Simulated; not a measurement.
# 1T-HfO2 on NbC(111): work function and capacitance, part 3 of 6

How does 1T-HfO2 on NbC(111) act as a gate dielectric or work-function layer?

Plane-wave DFT, PBEsol, built-in PAW (the session's first sound run).

So far, work function, upper face (eV): step 2 (the bare metal) 4.42; step 3 (10 atoms, units 1) 4.04.

## 7. Field on, atoms free, 10 atoms, units 1, field 0.1 V/Å

This step: plane-wave DFT, PBEsol, built-in PAW.

Now the atoms may follow the field. A weak field makes forces of meV/Å to tens of meV/Å, so the force tolerance is set well below the usual one.

Contents of input.yaml:

```yaml
crystal:
  lattice:
    - [3.24, 0.0, 0.0]
    - [-1.62, 2.8059223083, 0.0]
    - [0.0, 0.0, 31.2090170808]
  atoms:
    - { symbol: Nb, position: [0.6666666667, 0.3333333333, 0.2883781946] }
    - { symbol: C, position: [0.0, 0.0, 0.328913628] }
    - { symbol: Nb, position: [0.3333333333, 0.6666666667, 0.3694490614] }
    - { symbol: C, position: [0.6666666667, 0.3333333333, 0.4103583314] }
    - { symbol: Nb, position: [0.0, 0.0, 0.4514580671] }
    - { symbol: C, position: [0.3333333333, 0.6666666667, 0.4934512551] }
    - { symbol: Nb, position: [0.6666666667, 0.3333333333, 0.5273496785] }
    - { symbol: O, position: [0.0, 1.0, 0.6332459303] }
    - { symbol: Hf, position: [0.3333333333, 0.6666666667, 0.6637376462] }
    - { symbol: O, position: [0.6666666667, 0.3333333333, 0.6943042573] }
kpoints:
  mp_grid: { grid: [12, 12, 1] }
hamiltonian:
  xc: pbesol
scf:
  occupations: { method: fermi_dirac, width: 0.1 }
  convergence: { dr2_threshold: 1.0e-10 }
efield:
  axis: 3
  dipole_correction: true
  ramp_position: 0.97
  ramp_width: 0.06
  amplitude: 0.1
relax:
  f_tol: 0.001
  max_steps: 60
  constraints: [{ sites: [0, 1, 2] }]
output:
  write_potential: true
  write_density: true
  volumetric_format: npy
```

On the command line:

```
dft run input.yaml --threads 8 --pin off --max-ram 12288MiB --backend cpu --events-out ev --progress --plain --runs-dir out
```

Numbers of over 12 decimals in the logs are rounded to 6 here.

Log:

```text
[...]
Crystal: 10 atoms, lattice volume = 283.727 Å³
Basis set: ecut = 420 eV, 5697 PW (Γ), exchange–correlation on 48×48×432 points (8 copies of the dense FFT grid, shifted against one another)
Bands: 62, of which v1, the nominal top of the filled ones, is band 51 counted from 1 (50 counted from 0)
Symmetry: 6 space group operations
[...]
k-points: 19 of 144 (time reversal used)
[...]
SCF iter   1: F=—  HF=-35464.516913 eV  |F-HF|=—  |Δ(HF+E_count)|=         —  Δρ=1.20e-1  dr2=9.70e1  ethr=3.10e-3  p=0.077 e·Å  D=4.92e-2 V/Å  ΔV_dip=-1.53 eV  dr2_dipole=1.89e0  V_vac-E_F(+/−)=6.73/5.40 eV  ⟨swp⟩=8.2  Hψ=5846  notcnv=0
[...]
SCF iter  19: F=-35447.609598 eV  HF=-35447.609598 eV  |F-HF|=1.24e-10  |Δ(HF+E_count)|=  1.38e-10  Δρ=5.59e-8  dr2=3.92e-11  ethr=1.00e-12  p=0.100 e·Å  D=6.37e-2 V/Å  ΔV_dip=-1.99 eV  dr2_dipole=2.89e-12  V_vac-E_F(+/−)=4.84/3.96 eV  ⟨swp⟩=7.6  Hψ=6459  notcnv=0
SCF 1 converged in 19 iterations: F = -35447.609598 eV  dr2 = 3.92e-11
[...]
relax step   1: F+E_penalty+E_count = -35447.60959829 eV  Δ(F+E_penalty+E_count) = +0.000e0 eV  max|allowed force component| = 8.029e-2 eV/Å  Δτ_max = 0.0000 Å  (19 SCF iters, accepted)
[...]
SCF iter  11: F=-35447.609742 eV  HF=-35447.609742 eV  |F-HF|=1.82e-10  |Δ(HF+E_count)|=  1.46e-10  Δρ=3.13e-8  dr2=1.89e-12  ethr=1.00e-12  p=0.103 e·Å  D=6.56e-2 V/Å  ΔV_dip=-2.05 eV  dr2_dipole=1.02e-13  V_vac-E_F(+/−)=4.78/3.96 eV  ⟨swp⟩=7.6  Hψ=6726  notcnv=0
SCF 2 converged in 11 iterations: F = -35447.609742 eV  dr2 = 1.89e-12
relax step   2: F+E_penalty+E_count = -35447.60974242 eV  Δ(F+E_penalty+E_count) = -1.441e-4 eV  max|allowed force component| = 1.106e-2 eV/Å  Δτ_max = 0.0101 Å  (11 SCF iters, accepted)
SCF iter   1: F=—  HF=-35447.609904 eV  |F-HF|=—  |Δ(HF+E_count)|=         —  Δρ=4.30e-4  dr2=4.39e-4  ethr=7.93e-6  p=0.103 e·Å  D=6.56e-2 V/Å  ΔV_dip=-2.05 eV  dr2_dipole=1.15e-5  V_vac-E_F(+/−)=4.78/3.96 eV  ⟨swp⟩=2.2  Hψ=2265  notcnv=0
[...]
SCF iter  11: F=-35447.609759 eV  HF=-35447.609759 eV  |F-HF|=7.28e-12  |Δ(HF+E_count)|=  1.16e-10  Δρ=2.99e-8  dr2=3.58e-12  ethr=1.00e-12  p=0.103 e·Å  D=6.56e-2 V/Å  ΔV_dip=-2.05 eV  dr2_dipole=1.77e-13  V_vac-E_F(+/−)=4.78/3.96 eV  ⟨swp⟩=7.5  Hψ=6594  notcnv=0
SCF 3 converged in 11 iterations: F = -35447.609759 eV  dr2 = 3.58e-12
relax step   3: F+E_penalty+E_count = -35447.60975919 eV  Δ(F+E_penalty+E_count) = -1.677e-5 eV  max|allowed force component| = 5.686e-3 eV/Å  Δτ_max = 0.0075 Å  (11 SCF iters, accepted)
[...]
relax step   4: F+E_penalty+E_count = -35447.60979447 eV  Δ(F+E_penalty+E_count) = -3.528e-5 eV  max|allowed force component| = 7.171e-3 eV/Å  Δτ_max = 0.0330 Å  (12 SCF iters, accepted)
[...]
relax step   5: F+E_penalty+E_count = -35447.60979732 eV  Δ(F+E_penalty+E_count) = -2.842e-6 eV  max|allowed force component| = 2.218e-3 eV/Å  Δτ_max = 0.0077 Å  (10 SCF iters, accepted)
SCF iter   1: F=—  HF=-35447.609782 eV  |F-HF|=—  |Δ(HF+E_count)|=         —  Δρ=6.06e-5  dr2=1.29e-5  ethr=9.07e-8  p=0.104 e·Å  D=6.62e-2 V/Å  ΔV_dip=-2.07 eV  dr2_dipole=2.00e-8  V_vac-E_F(+/−)=4.76/3.96 eV  ⟨swp⟩=2.5  Hψ=2113  notcnv=0
[...]
SCF iter   8: F=-35447.609798 eV  HF=-35447.609798 eV  |F-HF|=3.64e-11  |Δ(HF+E_count)|=  5.09e-11  Δρ=1.00e-7  dr2=7.96e-11  ethr=1.00e-12  p=0.104 e·Å  D=6.62e-2 V/Å  ΔV_dip=-2.07 eV  dr2_dipole=3.84e-12  V_vac-E_F(+/−)=4.76/3.96 eV  ⟨swp⟩=8.4  Hψ=7523  notcnv=0
SCF 6 converged in 8 iterations: F = -35447.609798 eV  dr2 = 7.96e-11
relax step   6: F+E_penalty+E_count = -35447.60979756 eV  Δ(F+E_penalty+E_count) = -2.489e-7 eV  max|allowed force component| = 7.812e-4 eV/Å  Δτ_max = 0.0010 Å  (8 SCF iters, accepted)
[...]
SCF converged after 8 iterations
Free energy (F): -35447.609798 eV
[...]
Internal energy: -35447.480397 eV  (E = F + TS)
E sigma→0 (E₀):  -35447.545097 eV
Entropy (-TS):   -0.129401 eV (-12.940 meV/atom)
Fermi energy:    5.200755 eV
Dipole field:    D = 0.066219 V/Å  (p = 0.103830 e·Å, saw-weighted, corrected)
Work function:   not extracted (applied field tilts the vacuum); planar V_es + V_field profile in the machine report
[...]
--- Forces (eV/Å), atoms counted from 1 ---
  atom   1  Nb     0.00000000    -0.00000000     2.16181560
  atom   2  C     -0.00000000     0.00000000    -1.41219884
  atom   3  Nb    -0.00000000     0.00000000    -0.74977951
  atom   4  C      0.00000000    -0.00000000    -0.00003578
  atom   5  Nb     0.00000000    -0.00000000     0.00078120
  atom   6  C      0.00000000    -0.00000000    -0.00057329
  atom   7  Nb     0.00000000     0.00000000    -0.00001978
  atom   8  O      0.00000000     0.00000000     0.00007971
  atom   9  Hf     0.00000000    -0.00000000    -0.00007496
  atom  10  O      0.00000000    -0.00000000     0.00001127
  max |Σ_I F_I| component: 5.61e-6 eV/Å
--- Band table (eV; the first three rows and the last of 19) ---
  k-point 0: bands = [... 47 lower, 4.2198, 4.2198, 4.4416, 4.7956, 4.9154, 5.2856, 5.2856, 5.9518, ... 7 higher]
  k-point 1: bands = [... 47 lower, 3.9915, 4.4047, 4.4269, 4.8728, 4.8945, 5.3128, 5.3346, 5.7426, ... 7 higher]
  k-point 2: bands = [... 47 lower, 3.4230, 4.3761, 4.5651, 4.8758, 4.9871, 5.4497, 5.5549, 5.8586, ... 7 higher]
  k-point 18: bands = [... 47 lower, 4.3230, 4.5477, 4.7616, 4.8457, 5.8876, 6.3437, 6.6322, 6.7007, ... 7 higher]
--- Relaxed structure (6 steps of the walk, 6 accepted, 0 SCFs on fresh bases) ---
  F+E_penalty+E_count = -35447.60979756 eV   max|allowed force component| = 7.812e-4 eV/Å
  atoms:
    - { symbol: Nb, position: [0.666667, 0.333333, 0.2883781946] }
[...]
- { symbol: Nb, position: [0.333333, 0.666667, 0.3694490614] }
    - { symbol: C, position: [0.666667, 0.333333, 0.410364] }
    - { symbol: Nb, position: [-1.3878800519746804e-17, -2.220446049258391e-17, 0.451457] }
    - { symbol: C, position: [0.333333, 0.666667, 0.493465] }
    - { symbol: Nb, position: [0.666667, 0.333333, 0.527344] }
    - { symbol: O, position: [0.0, 1.0, 0.631387] }
    - { symbol: Hf, position: [0.333333, 0.666667, 0.661965] }
    - { symbol: O, position: [0.666667, 0.333333, 0.692423] }
```

Run time: 59 s. Hardware: 8 threads of Arm Neoverse N1, shared host; peak memory 1.2 GiB; 7.5 min of CPU time.

Relaxation path:

```csv
step,energy less that of the first step (eV),largest force component (eV/Å)
1,0.0000,0.0803
2,-0.0001,0.0111
3,-0.0002,0.0057
4,-0.0002,0.0072
5,-0.0002,0.0022
6,-0.0002,0.0008
```

Forces are held to the 6 operations that the run works with; a distortion that breaks them can't arise in this run.

The atoms that moved most (Å):

```csv
atom,dx,dy,dz,length
O10,0.000,0.000,-0.059,0.059
O8,0.000,0.000,-0.058,0.058
Hf9,0.000,0.000,-0.055,0.055
```

The relaxed structure:

```xyz
10
Lattice="3.2400 0.0000 0.0000 -1.6200 2.8059 0.0000 0.0000 0.0000 31.2090" Properties=species:S:1:pos:R:3
Nb    1.6200    0.9353    9.0000
C     0.0000    0.0000   10.2651
Nb    0.0000    1.8706   11.5301
C     1.6200    0.9353   12.8070
Nb    0.0000    0.0000   14.0895
C     0.0000    1.8706   15.4005
Nb    1.6200    0.9353   16.4579
O    -1.6200    2.8059   19.7050
Hf    0.0000    1.8706   20.6593
O     1.6200    0.9353   21.6099
```

This step gave:

| Item | Value |
| --- | --- |
| energy at zero smearing | -35447.5451 eV |
| dipole along the normal | 0.1038 e·Å |

The relaxation took 6 steps and lowered the energy by 2.0e-4 eV; the largest force on the free atoms ends at 7.8e-4 eV/Å.

The dipole is 0.104 e·Å.

## 8. Relaxing in the field, 10 atoms, units 1, field -0.1 V/Å

The opposite sign, again from the field-free geometry; the difference of the two cancels what relaxes without a field.

Edit input.yaml of step 7 so:

```diff
@@ -28,3 +28,3 @@
   ramp_width: 0.06
-  amplitude: 0.1
+  amplitude: -0.1
 relax:
```

Log:

```text
[...]
Crystal: 10 atoms, lattice volume = 283.727 Å³
Basis set: ecut = 420 eV, 5697 PW (Γ), exchange–correlation on 48×48×432 points (8 copies of the dense FFT grid, shifted against one another)
Bands: 62, of which v1, the nominal top of the filled ones, is band 51 counted from 1 (50 counted from 0)
Symmetry: 6 space group operations
[...]
k-points: 19 of 144 (time reversal used)
[...]
SCF iter   1: F=—  HF=-35464.537068 eV  |F-HF|=—  |Δ(HF+E_count)|=         —  Δρ=1.20e-1  dr2=9.79e1  ethr=3.10e-3  p=-0.077 e·Å  D=-4.92e-2 V/Å  ΔV_dip=1.54 eV  dr2_dipole=1.93e0  V_vac-E_F(+/−)=5.35/6.61 eV  ⟨swp⟩=8.1  Hψ=5699  notcnv=0
[...]
SCF iter  18: F=-35447.604463 eV  HF=-35447.604463 eV  |F-HF|=1.09e-10  |Δ(HF+E_count)|=  8.73e-10  Δρ=8.71e-8  dr2=3.65e-11  ethr=1.00e-12  p=-0.048 e·Å  D=-3.09e-2 V/Å  ΔV_dip=0.97 eV  dr2_dipole=8.34e-12  V_vac-E_F(+/−)=3.25/5.09 eV  ⟨swp⟩=8.3  Hψ=6839  notcnv=0
SCF 1 converged in 18 iterations: F = -35447.604463 eV  dr2 = 3.65e-11
[...]
relax step   1: F+E_penalty+E_count = -35447.60446269 eV  Δ(F+E_penalty+E_count) = +0.000e0 eV  max|allowed force component| = 7.880e-2 eV/Å  Δτ_max = 0.0000 Å  (18 SCF iters, accepted)
[...]
SCF iter  11: F=-35447.604605 eV  HF=-35447.604605 eV  |F-HF|=1.53e-10  |Δ(HF+E_count)|=  2.69e-10  Δρ=3.63e-8  dr2=3.54e-12  ethr=1.00e-12  p=-0.051 e·Å  D=-3.28e-2 V/Å  ΔV_dip=1.02 eV  dr2_dipole=1.42e-13  V_vac-E_F(+/−)=3.31/5.09 eV  ⟨swp⟩=7.7  Hψ=6750  notcnv=0
SCF 2 converged in 11 iterations: F = -35447.604605 eV  dr2 = 3.54e-12
relax step   2: F+E_penalty+E_count = -35447.60460533 eV  Δ(F+E_penalty+E_count) = -1.426e-4 eV  max|allowed force component| = 1.038e-2 eV/Å  Δτ_max = 0.0104 Å  (11 SCF iters, accepted)
SCF iter   1: F=—  HF=-35447.604841 eV  |F-HF|=—  |Δ(HF+E_count)|=         —  Δρ=4.70e-4  dr2=5.28e-4  ethr=9.23e-6  p=-0.051 e·Å  D=-3.28e-2 V/Å  ΔV_dip=1.02 eV  dr2_dipole=9.38e-6  V_vac-E_F(+/−)=3.31/5.09 eV  ⟨swp⟩=2.1  Hψ=2269  notcnv=0
[...]
SCF iter  11: F=-35447.604624 eV  HF=-35447.604624 eV  |F-HF|=1.82e-10  |Δ(HF+E_count)|=  1.31e-10  Δρ=3.28e-8  dr2=4.39e-12  ethr=1.00e-12  p=-0.052 e·Å  D=-3.29e-2 V/Å  ΔV_dip=1.03 eV  dr2_dipole=1.48e-13  V_vac-E_F(+/−)=3.31/5.09 eV  ⟨swp⟩=7.7  Hψ=6529  notcnv=0
SCF 3 converged in 11 iterations: F = -35447.604624 eV  dr2 = 4.39e-12
relax step   3: F+E_penalty+E_count = -35447.60462404 eV  Δ(F+E_penalty+E_count) = -1.870e-5 eV  max|allowed force component| = 6.331e-3 eV/Å  Δτ_max = 0.0081 Å  (11 SCF iters, accepted)
[...]
relax step   4: F+E_penalty+E_count = -35447.60466283 eV  Δ(F+E_penalty+E_count) = -3.880e-5 eV  max|allowed force component| = 5.194e-3 eV/Å  Δτ_max = 0.0372 Å  (12 SCF iters, accepted)
[...]
relax step   5: F+E_penalty+E_count = -35447.60466397 eV  Δ(F+E_penalty+E_count) = -1.140e-6 eV  max|allowed force component| = 1.590e-3 eV/Å  Δτ_max = 0.0033 Å  (10 SCF iters, accepted)
SCF iter   1: F=—  HF=-35447.604660 eV  |F-HF|=—  |Δ(HF+E_count)|=         —  Δρ=8.38e-6  dr2=7.80e-7  ethr=8.71e-10  p=-0.053 e·Å  D=-3.35e-2 V/Å  ΔV_dip=1.05 eV  dr2_dipole=1.61e-8  V_vac-E_F(+/−)=3.32/5.09 eV  ⟨swp⟩=2.5  Hψ=2199  notcnv=0
[...]
SCF iter   6: F=-35447.604664 eV  HF=-35447.604664 eV  |F-HF|=1.24e-10  |Δ(HF+E_count)|=  2.11e-10  Δρ=1.13e-7  dr2=3.91e-11  ethr=1.00e-12  p=-0.053 e·Å  D=-3.35e-2 V/Å  ΔV_dip=1.05 eV  dr2_dipole=1.40e-13  V_vac-E_F(+/−)=3.32/5.09 eV  ⟨swp⟩=6.7  Hψ=7420  notcnv=0
SCF 6 converged in 6 iterations: F = -35447.604664 eV  dr2 = 3.91e-11
relax step   6: F+E_penalty+E_count = -35447.60466408 eV  Δ(F+E_penalty+E_count) = -1.016e-7 eV  max|allowed force component| = 3.405e-4 eV/Å  Δτ_max = 0.0001 Å  (6 SCF iters, accepted)
[...]
SCF converged after 6 iterations
Free energy (F): -35447.604664 eV
[...]
Internal energy: -35447.474616 eV  (E = F + TS)
E sigma→0 (E₀):  -35447.539640 eV
Entropy (-TS):   -0.130048 eV (-13.005 meV/atom)
Fermi energy:    5.299666 eV
Dipole field:    D = -0.033511 V/Å  (p = -0.052545 e·Å, saw-weighted, corrected)
Work function:   not extracted (applied field tilts the vacuum); planar V_es + V_field profile in the machine report
[...]
--- Forces (eV/Å), atoms counted from 1 ---
  atom   1  Nb     0.00000000    -0.00000000     2.16586564
  atom   2  C     -0.00000000     0.00000000    -1.41689302
  atom   3  Nb    -0.00000000     0.00000000    -0.74889891
  atom   4  C      0.00000000    -0.00000000     0.00009676
  atom   5  Nb     0.00000000    -0.00000000    -0.00034055
  atom   6  C      0.00000000    -0.00000000     0.00030669
  atom   7  Nb     0.00000000     0.00000000    -0.00013521
  atom   8  O      0.00000000     0.00000000    -0.00004136
  atom   9  Hf     0.00000000     0.00000000     0.00008390
  atom  10  O      0.00000000    -0.00000000    -0.00004354
  max |Σ_I F_I| component: 3.98e-7 eV/Å
--- Band table (eV; the first three rows and the last of 19) ---
  k-point 0: bands = [... 47 lower, 4.3202, 4.3202, 4.5421, 4.9254, 4.9629, 5.3863, 5.3863, 6.0518, ... 7 higher]
  k-point 1: bands = [... 47 lower, 4.0908, 4.5057, 4.5305, 4.9413, 5.0124, 5.4135, 5.4205, 5.8444, ... 7 higher]
  k-point 2: bands = [... 47 lower, 3.5231, 4.4756, 4.6563, 4.9774, 5.0875, 5.5423, 5.6558, 5.9566, ... 7 higher]
  k-point 18: bands = [... 47 lower, 4.4218, 4.6466, 4.8805, 4.9449, 5.9925, 6.4268, 6.7244, 6.8050, ... 7 higher]
--- Relaxed structure (6 steps of the walk, 6 accepted, 0 SCFs on fresh bases) ---
  F+E_penalty+E_count = -35447.60466408 eV   max|allowed force component| = 3.405e-4 eV/Å
  atoms:
    - { symbol: Nb, position: [0.666667, 0.333333, 0.2883781946] }
[...]
- { symbol: Nb, position: [0.333333, 0.666667, 0.3694490614] }
    - { symbol: C, position: [0.666667, 0.333333, 0.410353] }
[...]
- { symbol: C, position: [0.333333, 0.666667, 0.493442] }
    - { symbol: Nb, position: [0.666667, 0.333333, 0.527355] }
    - { symbol: O, position: [0.0, 1.0, 0.635101] }
    - { symbol: Hf, position: [0.333333, 0.666667, 0.665505] }
    - { symbol: O, position: [0.666667, 0.333333, 0.696178] }
```

It took 58 s on 8 threads; peak memory 1.2 GiB.

Relaxation path:

```csv
step,energy less that of the first step (eV),largest force component (eV/Å)
1,0.0000,0.0788
2,-0.0001,0.0104
3,-0.0002,0.0063
4,-0.0002,0.0052
5,-0.0002,0.0016
6,-0.0002,0.0003
```

The run keeps the 6 symmetry operations that it works with, so distortions that break them were not tested.

The atoms that moved most (Å):

```csv
atom,dx,dy,dz,length
O10,0.000,0.000,0.058,0.058
O8,0.000,0.000,0.058,0.058
Hf9,0.000,0.000,0.055,0.055
```

Numbers from this step:

- energy at zero smearing: -35447.5396 eV
- dipole along the normal: -0.05254 e·Å

The relaxation took 6 steps and lowered the energy by 2.0e-4 eV; the largest force on the free atoms ends at 3.4e-4 eV/Å.

The dipole is -0.0525 e·Å.

## 9. Response with the atoms relaxed, 10 atoms, units 1

This step: plane-wave DFT, PBEsol, built-in PAW; a film on a metal in a field, atoms relaxed.

The two relaxed runs give the static response.

This step gave:

- equivalent conductor thickness p/(ε₀AE): 15.56 Å
- distance between the outer atoms: 12.73 Å
- vacuum-equivalent thickness: -0.6625 Å
- film thickness: 5.269 Å

Local field over the applied field, running mean. From the potentials at -0.1 and 0.1 V/Å; running mean over 2.53 and then 5.419 Å. Local field over applied field against z:

z (Å), local field over applied field and a bar from the least value:
```
        5       0.83 ########################
        6       0.66 ######################
        7       0.47 ###################
        8       0.29 ################
        9       0.13 ##############
       10       0.03 ############
       11      -0.01 ###########
       12       0.00 ###########
       13       0.00 ###########
       14      -0.02 ###########
       15      -0.10 ##########
       16      -0.70 #
       17      -0.75 
       18       0.01 ############
       19       0.80 ########################
       20       0.84 ########################
       21       0.79 ########################
       22       1.20 ##############################
       23       1.15 #############################
       24       0.12 #############
       25       0.15 ##############
       26       0.64 #####################
```

From the metal's top layer to the film's top atom it is 5.3 Å, gap included. Seen from far outside, the potential is that of a bare conductor whose surface lies 0.66 Å over the top atom: the vacuum-equivalent thickness, -0.66 Å.

(Continued in part 4 of 6.)

[Logs are printed without paths, hosts, clocks, repeated set-up lines and the standing remarks that a program may print on its own settings, such as how far it seeks lower states.]

[Hosts, paths, dates, database ids (printed as entryN), source tags and the programs' standing remarks are cut or masked in the printed files.]

[Maps of the electrostatic potential energy from the program leave out the sawtooth potential of an applied field or a dipole correction, so their vacuum need not be flat; planar profiles and work functions include it.]
